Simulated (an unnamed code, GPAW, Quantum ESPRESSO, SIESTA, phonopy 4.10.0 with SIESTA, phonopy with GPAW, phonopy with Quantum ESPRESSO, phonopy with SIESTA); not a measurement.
# BaPbSe3 (Pm-3m): modes at Γ in several programs, part 2 of 2

Is this structure of BaPbSe3 (Pm-3m) stable at the zone centre, and do the programs agree?

Quantum ESPRESSO 7.5; DFT LDA, scalar-relativistic, plane waves, JTH PAW pseudopotentials (first level; the others are named where they enter).

So far, highest optical zone-centre mode (no LO-TO term) (cm⁻¹): step 5 (force constants by phonopy, Quantum ESPRESSO LDA (own cell)) 211; step 8 (force constants by phonopy, GPAW LDA (own cell)) 210.

The structure was built from a prototype and need not be the compound's stable phase.

## 11. Displaced cells, SIESTA LDA DZP (own cell)

forces.py reads:

```python
import os
import numpy as np
from ase.io import read, write
from ase.units import Rydberg
from ase.calculators.siesta import Siesta
from ase.calculators.siesta.parameters import Species
from glob import glob

def calculator(label):
    return Siesta(label='siesta', directory=label, command='mpirun -n 4 siesta < PREFIX.fdf > PREFIX.out', xc='PW92', basis_set='DZP',
                  energy_shift=0.01 * Rydberg, mesh_cutoff=800 * Rydberg, spin='non-polarized', pseudo_path=os.path.abspath('pseudo'), symlink_pseudos=True,
                  species=[Species(symbol=e, basis_set='DZP', pseudopotential=e + '.psml') for e in ['Ba', 'Pb', 'Se']],
                  fdf_arguments={'kgrid.MonkhorstPack': ['8 0 0 0.0', '0 8 0 0.0', '0 0 8 0.0'], 'SCF.DM.Tolerance': 1e-6, 'MaxSCFIterations': 200, 'SCF.MustConverge': True,
                                 'ElectronicTemperature': '0.1 eV', 'SCF.Mixer.Weight': 0.2, 'SCF.Mixer.History': 8, 'Diag.ParallelOverK': True,
                                 'Grid.CellSampling': ['0.5 0.5 0.0', '0.5 0.0 0.5', '0.0 0.5 0.5']})

forces = []
for name in sorted(glob('POSCAR-*')):
    atoms = read(name, format='vasp')
    atoms.calc = calculator(name.replace('POSCAR', 'disp'))
    forces.append(atoms.get_forces())
    print(name, 'energy', round(atoms.get_potential_energy(), 6), 'eV  largest force', round(float(abs(forces[-1]).max()), 5), 'eV/A', flush=True)
np.save('forces.npy', np.array(forces))
```

POSCAR reads:

```
Ba Pb Se
 1.0000000000000000
     5.3967604999999992    0.0000000000000000    0.0000000000000000
     0.0000000000000000    5.3967604999999992    0.0000000000000000
     0.0000000000000000    0.0000000000000000    5.3967604999999992
 Ba  Pb  Se 
   1   1   3
Direct
  0.0000000000000000  0.0000000000000000  0.0000000000000000
  0.5000000000000000  0.5000000000000000  0.5000000000000000
  0.5000000000000000  0.5000000000000000  0.0000000000000000
  0.5000000000000000  0.0000000000000000  0.5000000000000000
  0.0000000000000000  0.5000000000000000  0.5000000000000000
```

displace.py reads:

```python
import phonopy
from phonopy.interface.calculator import read_crystal_structure, write_supercells_with_displacements

cell, info = read_crystal_structure('POSCAR', interface_mode='vasp')
ph = phonopy.Phonopy(cell, supercell_matrix=[1, 1, 1], primitive_matrix='P')
ph.generate_displacements(distance=0.02)
write_supercells_with_displacements('vasp', ph.supercell, ph.supercells_with_displacements)
ph.save('phonopy_disp.yaml')
print(len(ph.supercells_with_displacements), 'displaced supercells of', len(ph.supercell), 'atoms')
```

Launch:

```
$ python displace.py
$ python forces.py
```

Numbers from this step:

* net force left over, by displaced cell: 1.40e-4, 8.00e-5, 3.00e-5 eV/Å

The largest force components lie between 0.0029 and 0.18 eV/Å; forces this small want a tight SCF.

## 12. Force constants by phonopy, SIESTA LDA DZP (own cell)

phonons.py reads:

```python
import numpy as np
import phonopy

ph = phonopy.load('phonopy_disp.yaml', produce_fc=False, is_nac=False)
f = np.load('forces.npy')
ph.forces = f - f.mean(axis=1, keepdims=True)
ph.produce_force_constants()
ph.symmetrize_force_constants()
ph.run_qpoints([[0, 0, 0]])
print('THz', np.round(ph.qpoints.frequencies[0], 3))
ph.set_irreps([0, 0, 0], degeneracy_tolerance=0.05)
ph.show_irreps()
```

Launch:

```
$ python phonons.py
```

Numbers from this step:

- highest optical zone-centre mode (no LO-TO term): 219.9 cm⁻¹
- lowest optical zone-centre mode: -48.71 cm⁻¹

No LO-TO term; unit eigenvectors of the mass-weighted matrix. The modes at Γ (shares of kinetic energy by element, %) (negative means imaginary):

```tsv
mode	frequency (cm⁻¹)	symmetry	Ba %	Pb %	Se %
1	-48.7	T1u	1	30	69
2	-48.7	T1u	1	30	69
3	-48.7	T1u	1	30	69
4	-42.0	T2u	0	0	100
5	-42.0	T2u	0	0	100
6	-42.0	T2u	0	0	100
7	0.0	T1u	24	36	41
8	0.0	T1u	24	36	41
9	0.0	T1u	24	36	41
10	17.4	T1u	75	16	9
11	17.4	T1u	75	16	9
12	17.4	T1u	75	16	9
13	219.9	T1u	0	18	82
14	219.9	T1u	0	18	82
15	219.9	T1u	0	18	82
```

Displacements in mode 3 (-48.7 cm⁻¹), the largest set to 1:
```
Ba1  0.00 -0.12  0.08
Pb2  0.00 -0.59  0.38
Se3  0.00  1.00  0.16
Se4  0.00 -0.25 -0.64
Se5  0.00  1.00 -0.64
```

Displacements in mode 15 (219.9 cm⁻¹), the largest set to 1:
```
Ba1  0.00 -0.01  0.01
Pb2  0.00 -0.30  0.28
Se3  0.00 -0.10 -0.93
Se4  0.00  1.00  0.10
Se5  0.00 -0.10  0.10
```

The highest optical mode goes from 211 cm⁻¹ in the first level to 220 cm⁻¹, in a cell 2.8 % larger.

## 13. Side by side: Quantum ESPRESSO LDA JTH PAW 40 (own cell) and SIESTA LDA DZP (own cell)

Numbers from this step:

```
root-mean-square difference : 8.02 cm⁻¹
largest difference          : 10.84 cm⁻¹
```

Optical modes, paired by symmetry label. Frequencies side by side, by row:

```tsv
q (reciprocal lattice)	mode	Quantum ESPRESSO LDA JTH PAW 40 (own cell) (cm⁻¹)	SIESTA LDA DZP (own cell) (cm⁻¹)
0 0 0	1	-59.55	-48.71
0 0 0	2	-59.55	-48.71
0 0 0	3	-59.55	-48.71
0 0 0	4	-47.56	-41.97
0 0 0	5	-47.56	-41.97
0 0 0	6	-47.56	-41.97
0 0 0	10	12.06	17.38
0 0 0	11	12.06	17.38
0 0 0	12	12.06	17.38
0 0 0	13	210.9	219.9
0 0 0	14	210.9	219.9
0 0 0	15	210.9	219.9
```

The largest difference on the solved modes is 10.8 cm⁻¹, 5.1 % of the first level's highest frequency, on a mode that goes from 60i to 49i cm⁻¹.

## 14. All levels side by side

Results are set side by side.

Optical modes at the zone centre, no LO-TO term. Levels:

```tsv
level	volume (Å³/atom)	highest (cm⁻¹)	median (cm⁻¹)	lowest optical (cm⁻¹)	imaginary modes
Quantum ESPRESSO LDA JTH PAW 40 (own cell)	30.59	210.9	-17.8	-59.5	6
GPAW LDA 500 (own cell)	30.49	210.4	-16.6	-58.8	6
SIESTA LDA DZP (own cell)	31.44	219.9	-12.3	-48.7	6
```

The highest mode spans 210.4 to 219.9 cm⁻¹ over the rows.

## 15. Outcome

```
space group after relaxation                                                : Pm-3m
highest and lowest optical mode, Quantum ESPRESSO LDA JTH PAW 40 (own cell) : 211 and -60 cm⁻¹
highest and lowest optical mode, GPAW LDA 500 (own cell)                    : 210 and -59 cm⁻¹
highest and lowest optical mode, SIESTA LDA DZP (own cell)                  : 220 and -49 cm⁻¹
highest optical zone-centre mode (no LO-TO term) (first level)              : 210.9 cm⁻¹
```

With Quantum ESPRESSO LDA the optical modes of BaPbSe3 at the zone centre run from 60i to 211 cm⁻¹, so the structure is a saddle point at this level. Each in its own relaxed cell, GPAW LDA 500 misses Quantum ESPRESSO LDA JTH PAW 40 by 0.53 %, and SIESTA LDA DZP, the farthest, misses it by 3.8 % of its highest frequency (root mean square). GPAW LDA 500 (own cell) and SIESTA LDA DZP (own cell) stand 3.6 % apart by the same measure. Imaginary modes count as negative numbers here; near zero a small change of the force constants moves a frequency far, so these shares overstate differences in soft modes and another measure could rank the levels otherwise. Where modes are paired by rank, a crossing of modes can hide larger changes than these shares show. Every level has imaginary modes at the zone centre, so this structure is a saddle point. These are harmonic frequencies at zero temperature: anharmonic shifts and linewidths and thermal expansion are left out. Spin-orbit coupling is left out, which can matter for the heavy elements here. The functional closes or nearly closes the gap here, so the crystal was run with smearing as for a metal, whatever it is in nature. The unnamed code's run uses PAW files made for PBE under another functional. The structure is a hypothetical one, built on a prototype. The electrons are smeared by 0.1 eV in the forces, which acts like an electron temperature; in a metal or semimetal, modes can move by several per cent with it and with the k mesh.

[Host names and launcher messages were left out of these logs when they were recorded.]

[Logs are printed without paths, hosts, clocks, repeated set-up lines and the standing remarks that a program may print on its own settings, such as how far it seeks lower states.]

[Hosts, paths, dates, database ids (printed as entryN), source tags and the programs' standing remarks are cut or masked in the printed files.]
